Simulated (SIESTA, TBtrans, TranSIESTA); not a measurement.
# Transport through 2 layers of 1T-SnS2 between Y(111) leads, the lead typed as fcc, part 2 of 3

Which level of theory is enough for the transmission of 2 layers of 1T-SnS2 between Y(111) leads, the lead typed as fcc? The current runs along the third cell vector; the first and last atoms are layers of the leads.

SIESTA 5.4.2, TranSIESTA 5.4.2 and TBtrans 5.4.2; PBE, numerical atomic orbitals (DZP), PseudoDojo norm-conserving files converted to PSML; other levels are named step by step (the session's first sound run).

So far. Step 2 (The electrode): SIESTA lists orbital radii in bohr. The longest on the lead's atoms, 8.24 bohr, is 4.36 Å, so two such orbitals overlap up to 8.73 Å; the nearest atoms of layers two apart are 11.87 Å apart. The projectors of the pseudopotentials let the Hamiltonian reach a little farther than the overlap. Step 3 (The junction at zero bias, case PBE, DZP): The open region is not held to a fixed charge; it ends 7.0e-4 electron over neutrality, which is small.

### 4. T(E) at 0 V, case PBE, DZP

This step: PBE, numerical atomic orbitals (DZP), PseudoDojo norm-conserving files converted to PSML; open system by non-equilibrium Green functions (TBtrans 5.4.2).

T(E) comes from the Green function of the saved Hamiltonian with both leads attached, energy by energy.

TBT.fdf

```
TS.Voltage 0 eV
%block TBT.k
  14 0 0 0.0
  0 14 0 0.0
  0 0 1 0.0
%endblock TBT.k
%block TBT.Contour.line
  from -1.02 eV to 1.02 eV
  delta 0.04 eV
  method mid-rule
%endblock TBT.Contour.line
TBT.T.Bulk true
TBT.DOS.Gf true
TBT.T.Eig 0
TBT.Elecs.Eta 0.0001 eV
%include DEV.fdf
```

The run is started by

```
$ OMP_NUM_THREADS=1 mpirun -n 2 tbtrans TBT.fdf > dzp.tbt0.out
```

The program printed:

```text
[set-up: chosen lines alone; mixer, timer, moment and ruler lines and repeats of a warning are left out throughout]
                           *  WELCOME TO TBtrans  *
reinit: Reading from file TBT.fdf
reinit: System Label: DEV
tbt: Number of transport k-points = 100
tbt: Electronic temperature (reference)             =  300.0000 K
tbt: No applied bias
tbt:           >> Electrodes <<
tbt: >> Left
tbt:   Chemical shift                               =    0.000000 eV
tbt:   Electronic temperature                       =  300.000000 K
tbt:   Electrode self-energy imaginary Eta          =  0.1000E-03 eV
tbt: >> Right
tbt:   Chemical shift                               =    0.000000 eV
tbt:   Electronic temperature                       =  300.000000 K
tbt:   Electrode self-energy imaginary Eta          =  0.1000E-03 eV
ts:              >> TBtrans contour <<
 Left principal cell is perfect!
 Right principal cell is perfect!
Region (12): [A]-device
  [ 4 -- 15 ]
  [ 1 -- 3 ]
  [ 4 -- 5 ]
  [ 16 -- 18 ]
  [ 14 -- 15 ]
Region (6): [TRI] device region
tbt: [memory] sum of electrode and sparse: 6.459 MB
tbt: Estimated file size of DEV.TBT.nc: 6.214 MB
[...]
Currents (ensure entire Fermi function window):
Left -> Right, V [V] / I [A]:  0.00000     V /  0.00000     A
Left -> Right, V [V] / P [W]:  0.00000     V /  0.00000     W
```

Wall time 96 s (2 MPI ranks of Arm Neoverse N1, shared host); peak memory 0.16 GiB.

This step gave:

```yaml
transmission_at_the_fermi_level: 0.1398
open_channels_of_the_lead: 1.055
conductance: 0.1366 G₀
conductance_per_area: 9.55e13 S/m²
```

One spin. Table of transmission by energy, zero at the Fermi level:

```csv
energy (eV),transmission
-1.000,0.0323
-0.920,0.0117
-0.880,0.0107
-0.800,0.0119
-0.720,0.0159
-0.640,0.0116
-0.600,0.0119
-0.520,0.00300
-0.440,0.0428
-0.360,0.135
-0.320,0.0915
-0.240,0.111
-0.160,0.153
-0.120,0.111
-0.040,0.112
0.000,0.140
0.040,0.174
0.120,0.109
0.160,0.0789
0.240,0.200
0.320,0.126
0.360,0.0964
0.440,0.108
0.520,0.0929
0.600,0.0898
0.640,0.0807
0.720,0.100
0.800,0.0945
0.880,0.0715
0.920,0.0859
1.000,0.0533
```

At the mean Fermi level; k in fractions of b1, b2. Transmission by k, the first 40 of 100 rows:

```csv
k1,k2,weight,t
-0.4286,3.74e-17,0.0102,0.001735
-0.3571,2.96e-17,0.0102,7.31e-5
-0.2857,2.18e-17,0.0102,0.3924
-0.2143,1.87e-17,0.0102,0.00214
-0.1429,1.09e-17,0.0102,1.02e-13
-0.07143,5.45e-18,0.0102,9.05e-15
0,0,0.005102,1.35e-14
0.5,-3.57e-17,0.005102,0.003932
-0.4286,0.07143,0.0102,0.003188
-0.3571,0.07143,0.0102,0.0758
-0.2857,0.07143,0.0102,0.2649
-0.2143,0.07143,0.0102,0.001123
-0.1429,0.07143,0.0102,6.10e-5
-0.07143,0.07143,0.0102,1.63e-14
0,0.07143,0.0102,9.05e-15
0.07143,0.07143,0.0102,9.05e-15
0.1429,0.07143,0.0102,1.63e-14
0.2143,0.07143,0.0102,6.10e-5
0.2857,0.07143,0.0102,0.001124
0.3571,0.07143,0.0102,0.2652
0.4286,0.07143,0.0102,0.07569
0.5,0.07143,0.0102,0.003188
-0.4286,0.1429,0.0102,0.3792
-0.3571,0.1429,0.0102,0.08853
-0.2857,0.1429,0.0102,0.02181
-0.2143,0.1429,0.0102,0.004741
-0.1429,0.1429,0.0102,1.76e-6
-0.07143,0.1429,0.0102,6.10e-5
0,0.1429,0.0102,1.02e-13
0.07143,0.1429,0.0102,1.63e-14
0.1429,0.1429,0.0102,1.02e-13
0.2143,0.1429,0.0102,6.09e-5
0.2857,0.1429,0.0102,1.76e-6
0.3571,0.1429,0.0102,0.004749
0.4286,0.1429,0.0102,0.02181
0.5,0.1429,0.0102,0.08855
-0.4286,0.2143,0.0102,0.9938
-0.3571,0.2143,0.0102,0.9944
-0.2857,0.2143,0.0102,0.2429
-0.2143,0.2143,0.0102,0.03093
```

Mulliken DOS an atom, one spin over height of the atomic layer and energy from the Fermi level.

Ten even steps from '0' (0.02 states/eV) to '9' (1.28 states/eV), each cell a mean:
```
564000000465
665000000566
664010010466
664000000466
653000000356
643000000346
855000000558
764111111467
799243342997
566111111665
577111111775
355011110553
446111111644
556121121655
666121121666
564000000465
331000000133
432000000234
553000000355
443000000344
232000000232
343000000343
```
Columns: height of the atomic layer (Å) from 10.2 to 35.4 (not evenly spaced); rows upwards: energy from the Fermi level (eV) from -1 to 1.

One spin. The open channels of the lead by energy, zero at the Fermi level:

```csv
energy (eV),open channels of the lead
-1.000,0.856
-0.920,0.673
-0.800,0.749
-0.720,0.718
-0.600,0.688
-0.520,0.413
-0.440,0.748
-0.320,1.02
-0.240,1.09
-0.160,0.994
-0.040,0.994
0.000,1.05
0.040,1.12
0.160,0.780
0.240,0.994
0.320,0.993
0.440,1.27
0.520,1.13
0.600,1.13
0.720,1.32
0.800,1.23
0.920,1.32
1.000,1.23
```

One spin; device region. Density of states, device against energy, zero at the Fermi level; read off at these points:

```csv
energy (eV),"density of states, device (states/eV)"
-1.000,3.56
-0.920,2.35
-0.800,3.12
-0.720,4.32
-0.600,3.14
-0.520,2.09
-0.440,4.69
-0.320,6.08
-0.280,11.0
-0.240,5.65
-0.160,6.50
-0.040,4.33
0.000,6.84
0.040,7.23
0.160,5.30
0.240,15.3
0.320,7.19
0.440,5.71
0.520,4.35
0.600,4.85
0.720,5.19
0.800,5.65
0.920,5.58
1.000,4.52
```

The conductance is 0.137 G0. By hand: With G0 = 2e²/h = 77.48 µS, G = 0.137 × 77.48 µS = 10.6 µS, a resistance of 94.4 kΩ a cell. Per area that is a resistance of 0.0105 Ω µm², or 9.10 fΩ m² once the contact resistance of the lead's 1.046 channels (thermal mean) is taken off.

### 5. The junction at zero bias, case periodic cell

This step: PBE, numerical atomic orbitals (DZP), PseudoDojo norm-conserving files converted to PSML; periodic run of the junction (SIESTA 5.4.2).

Changed here: periodic cell. A periodic run needs no contour and no self-energies in its cycle; at zero bias it agrees with the open one where the leads screen well.

DEV.fdf

```
SystemLabel DEV
NumberOfAtoms 18
NumberOfSpecies 3
%block ChemicalSpeciesLabel
  1 39 Y
  2 16 S
  3 50 Sn
%endblock ChemicalSpeciesLabel
LatticeConstant 1.0 Ang
%block LatticeVectors
  3.577960 0.000000 0.000000
  1.788980 3.098605 0.000000
  0.000000 0.000000 45.605316
%endblock LatticeVectors
AtomicCoordinatesFormat Ang
%block AtomicCoordinatesAndAtomicSpecies
  0.000000 0.000000 1.460696 1
  1.788980 1.032868 4.382089 1
  3.577960 2.065736 7.303481 1
  0.000000 0.000000 10.224873 1
  1.788980 1.032868 13.146266 1
  3.577960 2.065736 16.067658 1
  0.000000 0.000000 18.367658 2
  1.788980 1.032868 19.847658 3
  3.577960 2.065736 21.327658 2
  0.000000 0.000000 24.277658 2
  1.788980 1.032868 25.757658 3
  3.577960 2.065736 27.237658 2
  0.000000 0.000000 29.537658 1
  1.788980 1.032868 32.459050 1
  3.577960 2.065736 35.380443 1
  0.000000 0.000000 38.301835 1
  1.788980 1.032868 41.223227 1
  3.577960 2.065736 44.144620 1
%endblock AtomicCoordinatesAndAtomicSpecies
XC.Functional GGA
XC.Authors PBE
PAO.BasisSize DZP
PAO.EnergyShift 0.01 Ry
PAO.SplitNorm 0.15
Mesh.Cutoff 250 Ry
ElectronicTemperature 300 K
Spin non-polarized
MaxSCFIterations 200
SCF.MustConverge true
SCF.DM.Tolerance 0.0001
SCF.H.Tolerance 0.001 eV
SCF.Mixer.Method Pulay
SCF.Mixer.Weight 0.05
SCF.Mixer.History 10
WriteMullikenPop 1
%block kgrid.MonkhorstPack
  8 0 0 0.0
  0 8 0 0.0
  0 0 2 0.0
%endblock kgrid.MonkhorstPack
%block TS.Elecs
  Left
  Right
%endblock TS.Elecs
%block TS.Elec.Left
  HS ELEC.TSHS
  DM-init bulk
  chemical-potential Left
  semi-inf-direction -A3
  electrode-position 1
  bulk true
  Eta 0.0001 eV
  Out-of-core true
  tbt.Out-of-core false
%endblock TS.Elec.Left
%block TS.Elec.Right
  HS ELEC.TSHS
  DM-init bulk
  chemical-potential Right
  semi-inf-direction +A3
  electrode-position end -1
  bulk true
  Eta 0.0001 eV
  Out-of-core true
  tbt.Out-of-core false
%endblock TS.Elec.Right
%block TS.ChemPots
  Left
  Right
%endblock TS.ChemPots
%block TS.ChemPot.Left
  mu V/2
  contour.eq
    begin
      C-Left
      T-Left
    end
%endblock TS.ChemPot.Left
%block TS.Contour.C-Left
  part circle
  from -70.0 eV + V/2 to -10 kT + V/2
  points 40
  method g-legendre
%endblock TS.Contour.C-Left
%block TS.Contour.T-Left
  part tail
  from prev to inf
  points 10
  method g-fermi
%endblock TS.Contour.T-Left
%block TS.ChemPot.Right
  mu -V/2
  contour.eq
    begin
      C-Right
      T-Right
    end
%endblock TS.ChemPot.Right
%block TS.Contour.C-Right
  part circle
  from -70.0 eV - V/2 to -10 kT - V/2
  points 40
  method g-legendre
%endblock TS.Contour.C-Right
%block TS.Contour.T-Right
  part tail
  from prev to inf
  points 10
  method g-fermi
%endblock TS.Contour.T-Right
TS.Elecs.Neglect.Principal true
TS.Contours.Eq.Pole 2.5 eV
%block TS.Contours.nEq
  neq
%endblock TS.Contours.nEq
%block TS.Contour.nEq.neq
  part line
  from -|V|/2 - 5 kT to |V|/2 + 5 kT
  delta 0.02 eV
  method mid-rule
%endblock TS.Contour.nEq.neq
Diag.ParallelOverK true
SaveElectrostaticPotential true
DM.UseSaveDM true
SolutionMethod diagon
TS.HS.Save true
```

The run is started by

```
$ OMP_NUM_THREADS=1 mpirun -n 2 siesta DEV.fdf > periodic.scf0.out
```

The program printed:

```text
[...]
initatomlists: Number of atoms, orbitals, and projectors:     18   316   324
siesta: k-grid: Number of k-points = 77
Attempting to read DM from file... Failed...
InitMesh: MESH = 30 x 30 x 450 = 405000
[...]
iscf     Eharris(eV)        E_KS(eV)     FreeEng(eV)     dDmax    Ef(eV) dHmax(eV)
[...]
scf:   33   -18804.565764   -18804.565764   -18804.617588  0.000014 -4.196636  0.002279
   scf:   34   -18804.565764   -18804.565764   -18804.617589  0.000033 -4.196624  0.001157
   scf:   35   -18804.565763   -18804.565764   -18804.617589  0.000031 -4.196657  0.001746
   scf:   36   -18804.565762   -18804.565763   -18804.617589  0.000034 -4.196649  0.000816
[...]
SCF Convergence by DM+H criterion
max |DM_out - DM_in|         :     0.0000342827
max |H_out - H_in|      (eV) :     0.0008160471
SCF cycle converged after 36 iterations
siesta:         Total =  -18804.565763
siesta:         Fermi =      -4.196649
Job completed
```

Run time: 7.7 min. Hardware: 2 MPI ranks; peak memory 0.69 GiB.

Counted from each run's Fermi level, the end layer's on-site energies lie 0.0054 eV from those of the bulk electrode, a small step on average. The largest force on an atom between the electrode layers is 3.4 eV/Å, so this geometry lies far from its minimum at this level.

### 6. Transmission at zero bias, case periodic cell

This step: PBE, numerical atomic orbitals (DZP), PseudoDojo norm-conserving files converted to PSML; Hamiltonian of the periodic cell between leads' self-energies (TBtrans 5.4.2).

Changes to TBT.fdf since step 4:

```diff
@@ -1,2 +1,3 @@
 TS.Voltage 0 eV
+TBT.HS DEV.TSHS
 %block TBT.k
```

The run is started by

```
$ OMP_NUM_THREADS=1 mpirun -n 2 tbtrans TBT.fdf > periodic.tbt0.out
```

The program printed:

```text
[set-up: chosen lines alone; mixer, timer, moment and ruler lines and repeats of a warning are left out throughout]
                           *  WELCOME TO TBtrans  *
reinit: Reading from file TBT.fdf
reinit: System Label: DEV
tbt: Number of transport k-points = 100
tbt: Electronic temperature (reference)             =  300.0000 K
tbt: No applied bias
tbt:           >> Electrodes <<
tbt: >> Left
tbt:   Chemical shift                               =    0.000000 eV
tbt:   Electronic temperature                       =  300.000000 K
[...]
tbt:   Electronic temperature                       =  300.000000 K
tbt:   Electrode self-energy imaginary Eta          =  0.1000E-03 eV
ts:              >> TBtrans contour <<
 Left principal cell is perfect!
 Right principal cell is perfect!
Region (12): [A]-device
  [ 4 -- 15 ]
  [ 1 -- 3 ]
  [ 4 -- 5 ]
  [ 16 -- 18 ]
  [ 14 -- 15 ]
Region (6): [TRI] device region
tbt: [memory] sum of electrode and sparse: 6.459 MB
tbt: Estimated file size of DEV.TBT.nc: 6.214 MB
[...]
Currents (ensure entire Fermi function window):
Left -> Right, V [V] / I [A]:  0.00000     V /  0.00000     A
Left -> Right, V [V] / P [W]:  0.00000     V /  0.00000     W
```

Elapsed: 99 s, on 2 MPI ranks; peak memory 0.19 GiB.

One spin. The transmission by energy, zero at the Fermi level:

energy (eV), transmission and a bar:
```
   -1.000      0.032 ####
   -0.920      0.012 #
   -0.880      0.011 #
   -0.800      0.012 #
   -0.720      0.016 ##
   -0.640      0.012 #
   -0.600      0.012 #
   -0.520      0.003 
   -0.440      0.043 ######
   -0.360      0.135 ###################
   -0.320      0.089 #############
   -0.240      0.112 ################
   -0.160      0.152 ######################
   -0.120      0.111 ################
   -0.040      0.113 ################
    0.000      0.141 ####################
    0.040      0.174 #########################
    0.120      0.109 ###############
    0.160      0.079 ###########
    0.240      0.209 ##############################
    0.320      0.124 ##################
    0.360      0.096 ##############
    0.440      0.108 ###############
    0.520      0.093 #############
    0.600      0.090 #############
    0.640      0.081 ###########
    0.720      0.100 ##############
    0.800      0.094 #############
    0.880      0.072 ##########
    0.920      0.086 ############
    1.000      0.053 #######
```

The conductance is 0.137 G0, within 0.5 % of that of the case PBE, DZP. Per area that is a resistance of 0.0105 Ω µm², or 9.08 fΩ m² once the contact resistance of the lead's 1.046 channels (thermal mean) is taken off.

### 7. The junction at zero bias, case basis SZ

This step: PBE, numerical atomic orbitals (SZ), PseudoDojo norm-conserving files converted to PSML; open system by non-equilibrium Green functions (TranSIESTA 5.4.2).

Changed here: basis SZ. A smaller basis is cheaper as a rule and a larger one more complete; the conductance shows what that is worth. The electrode was run again at this level first.

Changes to DEV.fdf since step 5:

```diff
@@ -37,3 +37,3 @@
 XC.Authors PBE
-PAO.BasisSize DZP
+PAO.BasisSize SZ
 PAO.EnergyShift 0.01 Ry
@@ -45,4 +45,6 @@
 SCF.MustConverge true
-SCF.DM.Tolerance 0.0001
-SCF.H.Tolerance 0.001 eV
+SCF.DM.Tolerance 0.002
+SCF.H.Tolerance 0.03 eV
+TS.SCF.DM.Tolerance 0.0001
+TS.SCF.H.Tolerance 2.205e-04 Ry
 SCF.Mixer.Method Pulay
@@ -140,3 +142,5 @@
 DM.UseSaveDM true
-SolutionMethod diagon
-TS.HS.Save true
+SolutionMethod transiesta
+TS.Voltage 0 eV
+TS.SCF.dQ.Converge false
+TS.Contours.nEq.Eta 0.005 eV
```

The run is started by

```
$ OMP_NUM_THREADS=1 mpirun -n 2 siesta DEV.fdf > sz.scf0.out
```

The program printed:

```text
[...]
initatomlists: Number of atoms, orbitals, and projectors:     18   154   324
siesta: k-grid: Number of k-points = 77
ts: Voltage                                         =    0.0000 Volts
Attempting to read DM, EDM from TSDE file... Failed...
Attempting to read DM from file... Failed...
InitMesh: MESH = 30 x 30 x 450 = 405000
[...]
iscf     Eharris(eV)        E_KS(eV)     FreeEng(eV)     dDmax    Ef(eV) dHmax(eV)
[...]
ts-scf:   12   -21437.045928   -21437.042404   -21437.042404  0.001366 -3.604941  0.176308
[...]
ts-scf:   14   -21437.036231   -21437.037651   -21437.037651  0.000133 -3.604941  0.000440
ts-q:   117.590    32.591     0.410    32.591     0.410  0.907E-03
ts-scf:   15   -21437.037758   -21437.037703   -21437.037703  0.000005 -3.604941  0.000494
[...]
SCF Convergence by DM+H criterion
max |DM_out - DM_in|         :     0.0000047978
max |H_out - H_in|      (eV) :     0.0004942841
     Q(TS) - Q(dev)          :     0.0009073018
SCF cycle converged after 15 iterations
Total charge                  [Q]  :    184.00091
Excess charge                [dQ]  :  9.07302E-04
siesta:         Total =  -18783.677314
siesta:         Fermi =      -3.604941
Job completed
```

Wall time 1.7 min (2 MPI ranks); peak memory 0.48 GiB.

The open region is not held to a fixed charge; it ends 9.1e-4 electron over neutrality, which is small. The largest force on an atom between the electrode layers and over 3 Å from them is 4.8 eV/Å, so this geometry lies far from its minimum at this level.

### 8. Transmission at zero bias, case basis SZ

This step: PBE, numerical atomic orbitals (SZ), PseudoDojo norm-conserving files converted to PSML; open system by non-equilibrium Green functions (TBtrans 5.4.2).

Changes to TBT.fdf since step 6:

```diff
@@ -1,3 +1,2 @@
 TS.Voltage 0 eV
-TBT.HS DEV.TSHS
 %block TBT.k
```

The run is started by

```
$ OMP_NUM_THREADS=1 mpirun -n 2 tbtrans TBT.fdf > sz.tbt0.out
```

The program printed:

```text
[set-up: chosen lines alone; mixer, timer, moment and ruler lines and repeats of a warning are left out throughout]
                           *  WELCOME TO TBtrans  *
reinit: Reading from file TBT.fdf
reinit: System Label: DEV
tbt: Number of transport k-points = 100
tbt: Electronic temperature (reference)             =  300.0000 K
tbt: No applied bias
tbt:           >> Electrodes <<
tbt: >> Left
tbt:   Chemical shift                               =    0.000000 eV
tbt:   Electronic temperature                       =  300.000000 K
[...]
tbt:   Electronic temperature                       =  300.000000 K
tbt:   Electrode self-energy imaginary Eta          =  0.1000E-03 eV
ts:              >> TBtrans contour <<
 Left principal cell is perfect!
 Right principal cell is perfect!
Region (12): [A]-device
  [ 4 -- 15 ]
  [ 1 -- 3 ]
  [ 4 -- 5 ]
  [ 16 -- 18 ]
  [ 14 -- 15 ]
Region (6): [TRI] device region
tbt: [memory] sum of electrode and sparse: 1.411 MB
tbt: Estimated file size of DEV.TBT.nc: 3.062 MB
[...]
Currents (ensure entire Fermi function window):
Left -> Right, V [V] / I [A]:  0.00000     V /  0.00000     A
Left -> Right, V [V] / P [W]:  0.00000     V /  0.00000     W
```

Wall time 20 s (2 MPI ranks); peak memory 0.19 GiB.

One spin. The transmission by energy, zero at the Fermi level:

```csv
energy (eV),transmission
-1.000,0.00775
-0.960,0.00704
-0.880,0.00230
-0.840,0.00192
-0.800,0.00183
-0.720,0.00195
-0.680,0.00212
-0.640,0.00238
-0.560,0.00390
-0.520,0.00705
-0.440,0.0392
-0.400,0.0487
-0.360,0.0417
-0.280,0.125
-0.240,0.182
-0.200,0.166
-0.120,0.247
-0.080,0.157
-0.040,0.188
0.000,0.187
0.040,0.168
0.080,0.246
0.120,0.242
0.160,0.250
0.200,0.164
0.240,0.141
0.280,0.145
0.360,0.165
0.400,0.197
0.440,0.188
0.520,0.134
0.560,0.0862
0.640,0.0774
0.680,0.0693
0.720,0.0578
0.800,0.0503
0.840,0.0345
0.880,0.0238
0.960,0.0110
1.000,0.0102
```

The conductance is 0.187 G0, 37 % over that of the case PBE, DZP. Per area that is a resistance of 0.00766 Ω µm², or 6.41 fΩ m² once the contact resistance of the lead's 1.145 channels (thermal mean) is taken off.

### 9. The junction at zero bias, case basis DZ

This step: PBE, numerical atomic orbitals (DZ), PseudoDojo norm-conserving files converted to PSML; open system by non-equilibrium Green functions (TranSIESTA 5.4.2).

Changed here: basis DZ. A smaller basis is cheaper as a rule and a larger one more complete; the conductance shows what that is worth. The electrode was run again at this level first.

Changes to DEV.fdf since step 7:

```diff
@@ -37,3 +37,3 @@
 XC.Authors PBE
-PAO.BasisSize SZ
+PAO.BasisSize DZ
 PAO.EnergyShift 0.01 Ry
```

The run is started by

```
$ OMP_NUM_THREADS=1 mpirun -n 2 siesta DEV.fdf > dz.scf0.out
```

The program printed:

```text
[...]
initatomlists: Number of atoms, orbitals, and projectors:     18   250   324
siesta: k-grid: Number of k-points = 77
ts: Voltage                                         =    0.0000 Volts
Attempting to read DM, EDM from TSDE file... Failed...
Attempting to read DM from file... Failed...
InitMesh: MESH = 30 x 30 x 450 = 405000
[...]
iscf     Eharris(eV)        E_KS(eV)     FreeEng(eV)     dDmax    Ef(eV) dHmax(eV)
[...]
ts-scf:   12   -21369.169427   -21369.177242   -21369.177242  0.000255 -4.705298  0.164295
[...]
ts-scf:   14   -21369.148212   -21369.152234   -21369.152234  0.000100 -4.705298  0.003232
ts-q:   117.533    32.529     0.469    32.529     0.469  0.640E-03
ts-scf:   15   -21369.147596   -21369.149940   -21369.149940  0.000070 -4.705298  0.001517
[...]
SCF Convergence by DM+H criterion
max |DM_out - DM_in|         :     0.0000702084
max |H_out - H_in|      (eV) :     0.0015174062
     Q(TS) - Q(dev)          :     0.0006399858
SCF cycle converged after 15 iterations
Total charge                  [Q]  :    184.00064
Excess charge                [dQ]  :  6.39986E-04
siesta:         Total =  -18797.698942
siesta:         Fermi =      -4.705298
Job completed
```

Elapsed: 4.5 min, on 2 MPI ranks; peak memory 0.55 GiB.

The open region is not held to a fixed charge; it ends 6.4e-4 electron over neutrality, which is small. The largest force on an atom between the electrode layers and over 3 Å from them is 4.3 eV/Å, so this geometry lies far from its minimum at this level.

(Part 2 of 3 ends here.)

[Logs are printed without paths, hosts, clocks, repeated set-up lines and the standing remarks that a program may print on its own settings, such as how far it seeks lower states.]

[Hosts, paths, dates, database ids (printed as entryN), source tags and the programs' standing remarks are cut or masked in the printed files.]

[The hand estimate by Mott's formula is printed only where it lies within 25 % of the full integral.]
